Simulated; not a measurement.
# Dielectric response of GaP (110) films, part 5 of 7

How well do thin zincblende GaP (110) films screen a perpendicular field?

Plane-wave DFT, PBE, built-in PAW (the session's first sound run).

So far, gap on the k-mesh (eV): step 2 (relaxing the film, 10 atoms, units 5) 0.972; step 23 (relaxing the film, 18 atoms, units 9) 1.07; step 24 (the relaxed film, single point, 18 atoms, units 9) 1.07; step 25 (single point, 18 atoms, units 9, field 0.05 V/Å) 1.05; step 26 (single point, 18 atoms, units 9, field -0.05 V/Å) 1.05.

### 28. Relaxation, 24 atoms, units 12

This step: plane-wave DFT, PBE, built-in PAW.

System of this step: GaP (110), 12 units. The cell holds 24 atoms: 12 Ga and 12 P. Its edges and angles: a = 3.854 Å, b = 5.450 Å, c = 39.196 Å, α = 90.0°, β = 90.0°, γ = 90.0°. It derives from GaP (zincblende GaP). Vacuum lies along c.

The next thickness, treated alike, so that differences show the interior and the faces cancel.

The input, input.yaml:

```yaml
crystal:
  lattice:
    - [3.85373196, 0.0, 0.0]
    - [0.0, 5.45, 0.0]
    - [0.0, 0.0, 39.1955257661]
  atoms:
    - { symbol: Ga, position: [0.5, 0.5, 0.229618045] }
    - { symbol: P, position: [0.0, 0.75, 0.229618045] }
    - { symbol: Ga, position: [0.0, 0.0, 0.2787784005] }
    - { symbol: P, position: [0.5, 0.25, 0.2787784005] }
    - { symbol: Ga, position: [0.5, 0.5, 0.3279387559] }
    - { symbol: P, position: [0.0, 0.75, 0.3279387559] }
    - { symbol: Ga, position: [0.0, 0.0, 0.3770991114] }
    - { symbol: P, position: [0.5, 0.25, 0.3770991114] }
    - { symbol: Ga, position: [0.5, 0.5, 0.4262594668] }
    - { symbol: P, position: [0.0, 0.75, 0.4262594668] }
    - { symbol: Ga, position: [0.0, 0.0, 0.4754198223] }
    - { symbol: P, position: [0.5, 0.25, 0.4754198223] }
    - { symbol: Ga, position: [0.5, 0.5, 0.5245801777] }
    - { symbol: P, position: [0.0, 0.75, 0.5245801777] }
    - { symbol: Ga, position: [0.0, 0.0, 0.5737405332] }
    - { symbol: P, position: [0.5, 0.25, 0.5737405332] }
    - { symbol: Ga, position: [0.5, 0.5, 0.6229008886] }
    - { symbol: P, position: [0.0, 0.75, 0.6229008886] }
    - { symbol: Ga, position: [0.0, 0.0, 0.6720612441] }
    - { symbol: P, position: [0.5, 0.25, 0.6720612441] }
    - { symbol: Ga, position: [0.5, 0.5, 0.7212215995] }
    - { symbol: P, position: [0.0, 0.75, 0.7212215995] }
    - { symbol: Ga, position: [0.0, 0.0, 0.770381955] }
    - { symbol: P, position: [0.5, 0.25, 0.770381955] }
kpoints:
  mp_grid: { grid: [8, 6, 1] }
hamiltonian:
  xc: pbe
scf:
  occupations: { method: fixed }
  convergence: { dr2_threshold: 1.0e-09 }
efield:
  axis: 3
  dipole_correction: true
  ramp_position: 0.97
  ramp_width: 0.06
relax:
  f_tol: 0.003
  max_steps: 100
output:
  write_potential: true
  write_density: true
  volumetric_format: npy
```

Run with:

```
$ dft run input.yaml --threads 16 --pin off --max-ram 32768MiB --backend cpu --events-out ev --progress --plain --runs-dir out
```

Numbers of over 12 decimals in the logs are rounded to 6 here.

Output:

```text
[...]
Crystal: 24 atoms, lattice volume = 823.217 Å³
Basis set: ecut = 420 eV, 16085 PW (Γ), exchange–correlation on 54×80×540 points (8 copies of the dense FFT grid, shifted against one another)
Bands: 132, of which v1, the nominal top of the filled ones, is band 108 counted from 1 (107 counted from 0)
Symmetry: 2 space group operations
[...]
- { symbol: Ga, position: [2.2835422811390355e-18, -0.00826304, 0.674084] }
    - { symbol: P, position: [0.5, 0.245524, 0.675463] }
    - { symbol: Ga, position: [0.5, 0.487312, 0.726953] }
    - { symbol: P, position: [3.3775535658157666e-18, 0.740513, 0.724213] }
    - { symbol: Ga, position: [-7.11516972744368e-18, 0.060789, 0.764081] }
    - { symbol: P, position: [0.5, 0.271799, 0.780306] }
[key lines of the parts left out:]
SCF converged after 8 iterations
Free energy (F): -54472.675925 eV
Fermi energy:    2.057428 eV
Dipole field:    D = 0.000000 V/Å  (p = 0.000002 e·Å, saw-weighted, corrected)
Work function:   Φ+ = 5.2201 eV   Φ− = 5.2202 eV
```

The job ended after 2.1 min (16 threads of Arm Neoverse V2, shared host; peak memory 7.8 GiB; 33 min of CPU time).

The relaxation took 6 steps and lowered the energy by 1.4 eV; the largest force on the free atoms ends at 0.0023 eV/Å.

The gap is 1.08 eV, with the valence edge 5.22 eV and the conduction edge 4.14 eV under the upper vacuum level.

### 29. The relaxed film, single point, 24 atoms, units 12

The next thickness, treated alike, so that differences show the interior and the faces cancel.

The input, input.yaml:

```yaml
crystal:
  lattice:
    - [3.85373196, 0.0, 0.0]
    - [0.0, 5.45, 0.0]
    - [0.0, 0.0, 39.1955257661]
  atoms:
    - { symbol: Ga, position: [0.5, 0.560789347, 0.2359191996] }
    - { symbol: P, position: [0.0, 0.7717990116, 0.2196943125] }
    - { symbol: Ga, position: [0.0, -0.0126880377, 0.2730468695] }
    - { symbol: P, position: [0.5, 0.2405135157, 0.2757872638] }
    - { symbol: Ga, position: [0.5, 0.491737035, 0.325916462] }
    - { symbol: P, position: [0.0, 0.7455238431, 0.324536539] }
    - { symbol: Ga, position: [0.0, -0.0096831278, 0.3747857491] }
    - { symbol: P, position: [0.5, 0.2426083438, 0.3754850392] }
    - { symbol: Ga, position: [0.5, 0.4914523591, 0.4252904025] }
    - { symbol: P, position: [0.0, 0.7435246227, 0.4249412992] }
    - { symbol: Ga, position: [0.0, -0.0088486394, 0.4749093732] }
    - { symbol: P, position: [0.5, 0.2432720813, 0.4751456302] }
    - { symbol: Ga, position: [0.5, 0.4911513518, 0.525090622] }
    - { symbol: P, position: [0.0, 0.7432720732, 0.524854374] }
    - { symbol: Ga, position: [0.0, -0.0085476661, 0.574709593] }
    - { symbol: P, position: [0.5, 0.2435245973, 0.5750587049] }
    - { symbol: Ga, position: [0.5, 0.4903168254, 0.6252142461] }
    - { symbol: P, position: [0.0, 0.742608301, 0.6245149651] }
    - { symbol: Ga, position: [0.0, -0.0082630358, 0.674083536] }
    - { symbol: P, position: [0.5, 0.2455237749, 0.6754634641] }
    - { symbol: Ga, position: [0.5, 0.4873118568, 0.7269531249] }
    - { symbol: P, position: [0.0, 0.7405134239, 0.7242127415] }
    - { symbol: Ga, position: [0.0, 0.0607892381, 0.7640808017] }
    - { symbol: P, position: [0.5, 0.2717989052, 0.780305687] }
kpoints:
  mp_grid: { grid: [8, 6, 1] }
hamiltonian:
  xc: pbe
scf:
  occupations: { method: fixed }
  convergence: { dr2_threshold: 1.0e-09 }
efield:
  axis: 3
  dipole_correction: true
  ramp_position: 0.97
  ramp_width: 0.06
output:
  eigenvalues: true
  write_potential: true
  write_density: true
  volumetric_format: npy
```

Output:

```text
[...]
Crystal: 24 atoms, lattice volume = 823.217 Å³
Basis set: ecut = 420 eV, 16085 PW (Γ)
Bands: 132, of which v1, the nominal top of the filled ones, is band 108 counted from 1 (107 counted from 0)
Symmetry: 2 space group operations
k-points: 20 of 48 (time reversal used)
[...]
k-point 0: bands = [... 104 lower, 1.8778, 1.9244, 2.0008, 2.0574, 3.7407, 3.7453, 3.9006, 3.9164, ... 20 higher]
  k-point 1: bands = [... 104 lower, 1.7111, 1.7452, 1.7587, 1.7621, 3.6826, 3.8967, 4.1500, 4.2029, ... 20 higher]
  k-point 2: bands = [... 104 lower, 1.2372, 1.2421, 1.3988, 1.4220, 3.6945, 3.8035, 4.0149, 4.0336, ... 20 higher]
  k-point 19: bands = [... 104 lower, 0.8832, 0.8832, 1.2325, 1.2325, 3.4918, 3.4918, 4.1502, 4.1502, ... 20 higher]
[key lines of the parts left out:]
SCF converged after 12 iterations
Free energy (F): -54472.675923 eV
Fermi energy:    2.057442 eV
Dipole field:    D = -0.000003 V/Å  (p = -0.000013 e·Å, saw-weighted, corrected)
Work function:   Φ+ = 5.2201 eV   Φ− = 5.2200 eV
```

It took 30 s on 16 threads; peak memory 7.7 GiB; 7.7 min of CPU time.

The gap is 1.08 eV, with the valence edge 5.22 eV and the conduction edge 4.14 eV under the upper vacuum level.

### 30. Atoms held, 24 atoms, units 12, field 0.05 V/Å

input.yaml, as its differences from that of step 29:

```diff
@@ -36,3 +36,3 @@
   occupations: { method: fixed }
-  convergence: { dr2_threshold: 1.0e-09 }
+  convergence: { dr2_threshold: 1.0e-10 }
 efield:
@@ -42,4 +42,4 @@
   ramp_width: 0.06
+  amplitude: 0.05
 output:
-  eigenvalues: true
   write_potential: true
```

Output:

```text
[...]
Crystal: 24 atoms, lattice volume = 823.217 Å³
Basis set: ecut = 420 eV, 16085 PW (Γ)
Bands: 132, of which v1, the nominal top of the filled ones, is band 108 counted from 1 (107 counted from 0)
Symmetry: 2 space group operations
k-points: 20 of 48 (time reversal used)
[...]
k-point 0: bands = [... 104 lower, 1.8762, 1.9271, 1.9962, 2.0662, 3.7258, 3.7542, 3.8832, 3.9335, ... 20 higher]
  k-point 1: bands = [... 104 lower, 1.7064, 1.7315, 1.7657, 1.7828, 3.6783, 3.8982, 4.1485, 4.1790, ... 20 higher]
  k-point 2: bands = [... 104 lower, 1.2187, 1.2809, 1.3723, 1.4494, 3.6826, 3.8143, 4.0102, 4.0342, ... 20 higher]
  k-point 19: bands = [... 104 lower, 0.8665, 0.9042, 1.1909, 1.2743, 3.4586, 3.5236, 4.1455, 4.1548, ... 20 higher]
[key lines of the parts left out:]
SCF converged after 16 iterations
Free energy (F): -54472.679118 eV
Fermi energy:    2.066224 eV
Dipole field:    D = 0.028088 V/Å  (p = 0.127782 e·Å, saw-weighted, corrected)
```

It took 33 s on 16 threads; peak memory 7.8 GiB; 8.6 min of CPU time.

The dipole is 0.128 e·Å, and the gap on the mesh 1.031 eV.

### 31. Single point, 24 atoms, units 12, field -0.05 V/Å

input.yaml, as its differences from that of step 30:

```diff
@@ -42,3 +42,3 @@
   ramp_width: 0.06
-  amplitude: 0.05
+  amplitude: -0.05
 output:
```

Output:

```text
[...]
Crystal: 24 atoms, lattice volume = 823.217 Å³
Basis set: ecut = 420 eV, 16085 PW (Γ)
Bands: 132, of which v1, the nominal top of the filled ones, is band 108 counted from 1 (107 counted from 0)
Symmetry: 2 space group operations
k-points: 20 of 48 (time reversal used)
[...]
k-point 0: bands = [... 104 lower, 1.8762, 1.9271, 1.9962, 2.0662, 3.7258, 3.7542, 3.8832, 3.9335, ... 20 higher]
  k-point 1: bands = [... 104 lower, 1.7064, 1.7315, 1.7657, 1.7828, 3.6783, 3.8982, 4.1485, 4.1790, ... 20 higher]
  k-point 2: bands = [... 104 lower, 1.2187, 1.2809, 1.3723, 1.4494, 3.6826, 3.8143, 4.0102, 4.0342, ... 20 higher]
  k-point 19: bands = [... 104 lower, 0.8665, 0.9042, 1.1910, 1.2743, 3.4586, 3.5236, 4.1455, 4.1548, ... 20 higher]
[key lines of the parts left out:]
SCF converged after 16 iterations
Free energy (F): -54472.679118 eV
Fermi energy:    2.066223 eV
Dipole field:    D = -0.028088 V/Å  (p = -0.127785 e·Å, saw-weighted, corrected)
```

It took 33 s on 16 threads; peak memory 7.8 GiB; 8.6 min of CPU time.

The dipole is -0.128 e·Å, and the gap on the mesh 1.031 eV.

### 32. Response with the atoms held, 24 atoms, units 12

This step: plane-wave DFT, PBE, built-in PAW; response to a field along the normal, atoms held.

Local field over the applied field, running mean. From the potentials at -0.05 and 0.05 V/Å; running mean over 1.927 Å, taken twice. Table of local field over applied field by z:

| z (Å) | local field over applied field |
| --- | --- |
| 4 | 0.999 |
| 5 | 0.988 |
| 6 | 0.926 |
| 7 | 0.721 |
| 8 | 0.397 |
| 9 | 0.151 |
| 10 | 0.0785 |
| 11 | 0.0855 |
| 12 | 0.0893 |
| 13 | 0.0882 |
| 14 | 0.0905 |
| 15 | 0.0927 |
| 16 | 0.0929 |
| 17 | 0.0929 |
| 18 | 0.0931 |
| 19 | 0.0933 |
| 20 | 0.0933 |
| 21 | 0.0932 |
| 22 | 0.0929 |
| 23 | 0.0929 |
| 24 | 0.0928 |
| 25 | 0.0911 |
| 26 | 0.0883 |
| 27 | 0.0890 |
| 28 | 0.0874 |
| 29 | 0.0777 |
| 30 | 0.124 |
| 31 | 0.337 |
| 32 | 0.662 |
| 33 | 0.900 |
| 34 | 0.983 |

The induced dipole is that of a conductor 22.02 Å thick.

### 33. Relaxing in the field, 24 atoms, units 12, field 0.05 V/Å

This step: plane-wave DFT, PBE, built-in PAW.

The same pair of relaxations in the field for this thickness.

input.yaml, as its differences from that of step 31:

```diff
@@ -42,3 +42,6 @@
   ramp_width: 0.06
-  amplitude: -0.05
+  amplitude: 0.05
+relax:
+  f_tol: 0.0006
+  max_steps: 70
 output:
```

Output:

```text
[...]
Crystal: 24 atoms, lattice volume = 823.217 Å³
Basis set: ecut = 420 eV, 16085 PW (Γ), exchange–correlation on 54×80×540 points (8 copies of the dense FFT grid, shifted against one another)
Bands: 132, of which v1, the nominal top of the filled ones, is band 108 counted from 1 (107 counted from 0)
Symmetry: 2 space group operations
k-points: 20 of 48 (time reversal used)
[...]
- { symbol: P, position: [0.5, 0.243523, 0.575049] }
    - { symbol: Ga, position: [0.5, 0.490334, 0.625227] }
    - { symbol: P, position: [0, 0.742636, 0.624509] }
    - { symbol: Ga, position: [0, -0.00819483, 0.674097] }
    - { symbol: P, position: [0.5, 0.245585, 0.675456] }
    - { symbol: Ga, position: [0.5, 0.487406, 0.726962] }
    - { symbol: P, position: [0, 0.740632, 0.724209] }
    - { symbol: Ga, position: [0, 0.060985, 0.764086] }
    - { symbol: P, position: [0.5, 0.272003, 0.780295] }
[key lines of the parts left out:]
SCF converged after 9 iterations
Free energy (F): -54472.679176 eV
Fermi energy:    2.063314 eV
Dipole field:    D = 0.028570 V/Å  (p = 0.129976 e·Å, saw-weighted, corrected)
```

The job ended after 61 s (16 threads; peak memory 7.7 GiB; 16 min of CPU time).

The relaxation took 3 steps and lowered the energy by 5.7e-5 eV; the largest force on the free atoms ends at 4.1e-4 eV/Å.

The dipole is 0.130 e·Å, and the gap on the mesh 1.041 eV.

### 34. Field on, atoms free, 24 atoms, units 12, field -0.05 V/Å

The opposite sign, again from the field-free geometry; the difference of the two cancels what relaxes without a field.

input.yaml, as its differences from that of step 33:

```diff
@@ -42,3 +42,3 @@
   ramp_width: 0.06
-  amplitude: 0.05
+  amplitude: -0.05
 relax:
```

Output:

```text
[...]
Crystal: 24 atoms, lattice volume = 823.217 Å³
Basis set: ecut = 420 eV, 16085 PW (Γ), exchange–correlation on 54×80×540 points (8 copies of the dense FFT grid, shifted against one another)
Bands: 132, of which v1, the nominal top of the filled ones, is band 108 counted from 1 (107 counted from 0)
Symmetry: 2 space group operations
k-points: 20 of 48 (time reversal used)
[...]
- { symbol: P, position: [0.5, 0.243491, 0.575075] }
    - { symbol: Ga, position: [0.5, 0.490271, 0.625211] }
    - { symbol: P, position: [0, 0.742575, 0.624527] }
    - { symbol: Ga, position: [0, -0.0082991, 0.674072] }
    - { symbol: P, position: [0.5, 0.245471, 0.675485] }
    - { symbol: Ga, position: [0.5, 0.487270, 0.726943] }
    - { symbol: P, position: [0, 0.740447, 0.724223] }
    - { symbol: Ga, position: [0, 0.060643, 0.764063] }
    - { symbol: P, position: [0.5, 0.271612, 0.780315] }
[key lines of the parts left out:]
SCF converged after 9 iterations
Free energy (F): -54472.679176 eV
Fermi energy:    2.063314 eV
Dipole field:    D = -0.028570 V/Å  (p = -0.129976 e·Å, saw-weighted, corrected)
```

Elapsed: 63 s, on 16 threads; peak memory 7.7 GiB; 16 min of CPU time.

The relaxation took 3 steps and lowered the energy by 5.7e-5 eV; the largest force on the free atoms ends at 4.1e-4 eV/Å.

The dipole is -0.130 e·Å, and the gap on the mesh 1.041 eV.

### 35. Response with the atoms relaxed, 24 atoms, units 12

This step: plane-wave DFT, PBE, built-in PAW; response to a field along the normal, atoms relaxed.

Local field over the applied field, running mean. From the potentials at -0.05 and 0.05 V/Å; running mean over 1.927 Å, taken twice. Table of local field over applied field by z:

| z (Å) | local field over applied field |
| --- | --- |
| 4 | 0.999 |
| 5 | 0.988 |
| 6 | 0.921 |
| 7 | 0.717 |
| 8 | 0.409 |
| 9 | 0.138 |
| 10 | 0.0400 |
| 11 | 0.0627 |
| 12 | 0.0826 |
| 13 | 0.0799 |
| 14 | 0.0714 |
| 15 | 0.0744 |
| 16 | 0.0785 |
| 17 | 0.0771 |
| 18 | 0.0752 |
| 19 | 0.0772 |
| 20 | 0.0778 |
| 21 | 0.0752 |
| 22 | 0.0757 |
| 23 | 0.0790 |
| 24 | 0.0770 |
| 25 | 0.0708 |
| 26 | 0.0757 |
| 27 | 0.0836 |
| 28 | 0.0708 |
| 29 | 0.0390 |
| 30 | 0.102 |
| 31 | 0.350 |
| 32 | 0.663 |
| 33 | 0.892 |
| 34 | 0.982 |

The induced dipole is that of a conductor 22.40 Å thick.

### 36. Relaxing the film, 32 atoms, units 16

This step: plane-wave DFT, PBE, built-in PAW.

System of this step: GaP (110), 16 units. The cell holds 32 atoms: 16 Ga and 16 P. Cell: a = 3.854 Å, b = 5.450 Å, c = 46.903 Å, α = 90.0°, β = 90.0°, γ = 90.0°. It derives from GaP (zincblende GaP). Vacuum lies along c.

The next thickness, treated alike, so that differences show the interior and the faces cancel.

The input, input.yaml:

```yaml
crystal:
  lattice:
    - [3.85373196, 0.0, 0.0]
    - [0.0, 5.45, 0.0]
    - [0.0, 0.0, 46.902989681]
  atoms:
    - { symbol: Ga, position: [0.5, 0.5, 0.1918854227] }
    - { symbol: P, position: [0.0, 0.75, 0.1918854227] }
    - { symbol: Ga, position: [0.0, 0.0, 0.2329673663] }
    - { symbol: P, position: [0.5, 0.25, 0.2329673663] }
    - { symbol: Ga, position: [0.5, 0.5, 0.27404931] }
    - { symbol: P, position: [0.0, 0.75, 0.27404931] }
    - { symbol: Ga, position: [0.0, 0.0, 0.3151312536] }
    - { symbol: P, position: [0.5, 0.25, 0.3151312536] }
    - { symbol: Ga, position: [0.5, 0.5, 0.3562131973] }
    - { symbol: P, position: [0.0, 0.75, 0.3562131973] }
    - { symbol: Ga, position: [0.0, 0.0, 0.3972951409] }
    - { symbol: P, position: [0.5, 0.25, 0.3972951409] }
    - { symbol: Ga, position: [0.5, 0.5, 0.4383770845] }
    - { symbol: P, position: [0.0, 0.75, 0.4383770845] }
    - { symbol: Ga, position: [0.0, 0.0, 0.4794590282] }
    - { symbol: P, position: [0.5, 0.25, 0.4794590282] }
    - { symbol: Ga, position: [0.5, 0.5, 0.5205409718] }
    - { symbol: P, position: [0.0, 0.75, 0.5205409718] }
    - { symbol: Ga, position: [0.0, 0.0, 0.5616229155] }
    - { symbol: P, position: [0.5, 0.25, 0.5616229155] }
    - { symbol: Ga, position: [0.5, 0.5, 0.6027048591] }
    - { symbol: P, position: [0.0, 0.75, 0.6027048591] }
    - { symbol: Ga, position: [0.0, 0.0, 0.6437868027] }
    - { symbol: P, position: [0.5, 0.25, 0.6437868027] }
    - { symbol: Ga, position: [0.5, 0.5, 0.6848687464] }
    - { symbol: P, position: [0.0, 0.75, 0.6848687464] }
    - { symbol: Ga, position: [0.0, 0.0, 0.72595069] }
    - { symbol: P, position: [0.5, 0.25, 0.72595069] }
    - { symbol: Ga, position: [0.5, 0.5, 0.7670326337] }
    - { symbol: P, position: [0.0, 0.75, 0.7670326337] }
    - { symbol: Ga, position: [0.0, 0.0, 0.8081145773] }
    - { symbol: P, position: [0.5, 0.25, 0.8081145773] }
kpoints:
  mp_grid: { grid: [8, 6, 1] }
hamiltonian:
  xc: pbe
scf:
  occupations: { method: fixed }
  convergence: { dr2_threshold: 1.0e-09 }
efield:
  axis: 3
  dipole_correction: true
  ramp_position: 0.97
  ramp_width: 0.06
relax:
  f_tol: 0.003
  max_steps: 100
output:
  write_potential: true
  write_density: true
  volumetric_format: npy
```

Output:

```text
[...]
Crystal: 32 atoms, lattice volume = 985.096 Å³
Basis set: ecut = 420 eV, 19263 PW (Γ), exchange–correlation on 54×80×640 points (8 copies of the dense FFT grid, shifted against one another)
Bands: 176, of which v1, the nominal top of the filled ones, is band 144 counted from 1 (143 counted from 0)
Symmetry: 2 space group operations
[...]
- { symbol: Ga, position: [0.5, 0.492247, 0.688044] }
    - { symbol: P, position: [0.0, 0.744534, 0.687475] }
    - { symbol: Ga, position: [0.0, -0.00632867, 0.728892] }
    - { symbol: P, position: [0.5, 0.247449, 0.730035] }
    - { symbol: Ga, position: [0.5, 0.489270, 0.773051] }
    - { symbol: P, position: [0.0, 0.742445, 0.770778] }
    - { symbol: Ga, position: [0.0, 0.062823, 0.804077] }
    - { symbol: P, position: [0.5, 0.273808, 0.817632] }
[key lines of the parts left out:]
SCF converged after 9 iterations
Free energy (F): -72630.894602 eV
Fermi energy:    2.892185 eV
Dipole field:    D = 0.000001 V/Å  (p = 0.000006 e·Å, saw-weighted, corrected)
Work function:   Φ+ = 5.2167 eV   Φ− = 5.2167 eV
```

It took 3.8 min on 16 threads; peak memory 12 GiB.

Running mean over 1.927 Å of the planar mean; the ramp of the sawtooth is left out. The electron's electrostatic potential energy less the highest filled level by z:

| z (Å) | electron's electrostatic potential energy less the highest filled level (eV) |
| --- | --- |
| 4 | 5.22 |
| 6 | 5.17 |
| 8 | -0.0631 |
| 10 | -3.96 |
| 12 | -3.40 |
| 14 | -3.48 |
| 16 | -3.51 |
| 18 | -3.52 |
| 20 | -3.53 |
| 22 | -3.53 |
| 24 | -3.54 |
| 26 | -3.55 |
| 28 | -3.56 |
| 30 | -3.56 |
| 32 | -3.57 |
| 34 | -3.54 |
| 36 | -3.83 |
| 38 | -2.94 |
| 40 | 4.59 |
| 42 | 5.21 |

The relaxation took 6 steps and lowered the energy by 1.4 eV; the largest force on the free atoms ends at 0.0026 eV/Å.

The gap is 1.08 eV, with the valence edge 5.22 eV and the conduction edge 4.14 eV under the upper vacuum level.

(Continued in part 6 of 7.)

[Logs are printed without paths, hosts, clocks, repeated set-up lines and the standing remarks that a program may print on its own settings, such as how far it seeks lower states.]

[Hosts, paths, dates, database ids (printed as entryN), source tags and the programs' standing remarks are cut or masked in the printed files.]

[Maps of the electrostatic potential energy from the program leave out the sawtooth potential of an applied field or a dipole correction, so their vacuum need not be flat; planar profiles and work functions include it.]
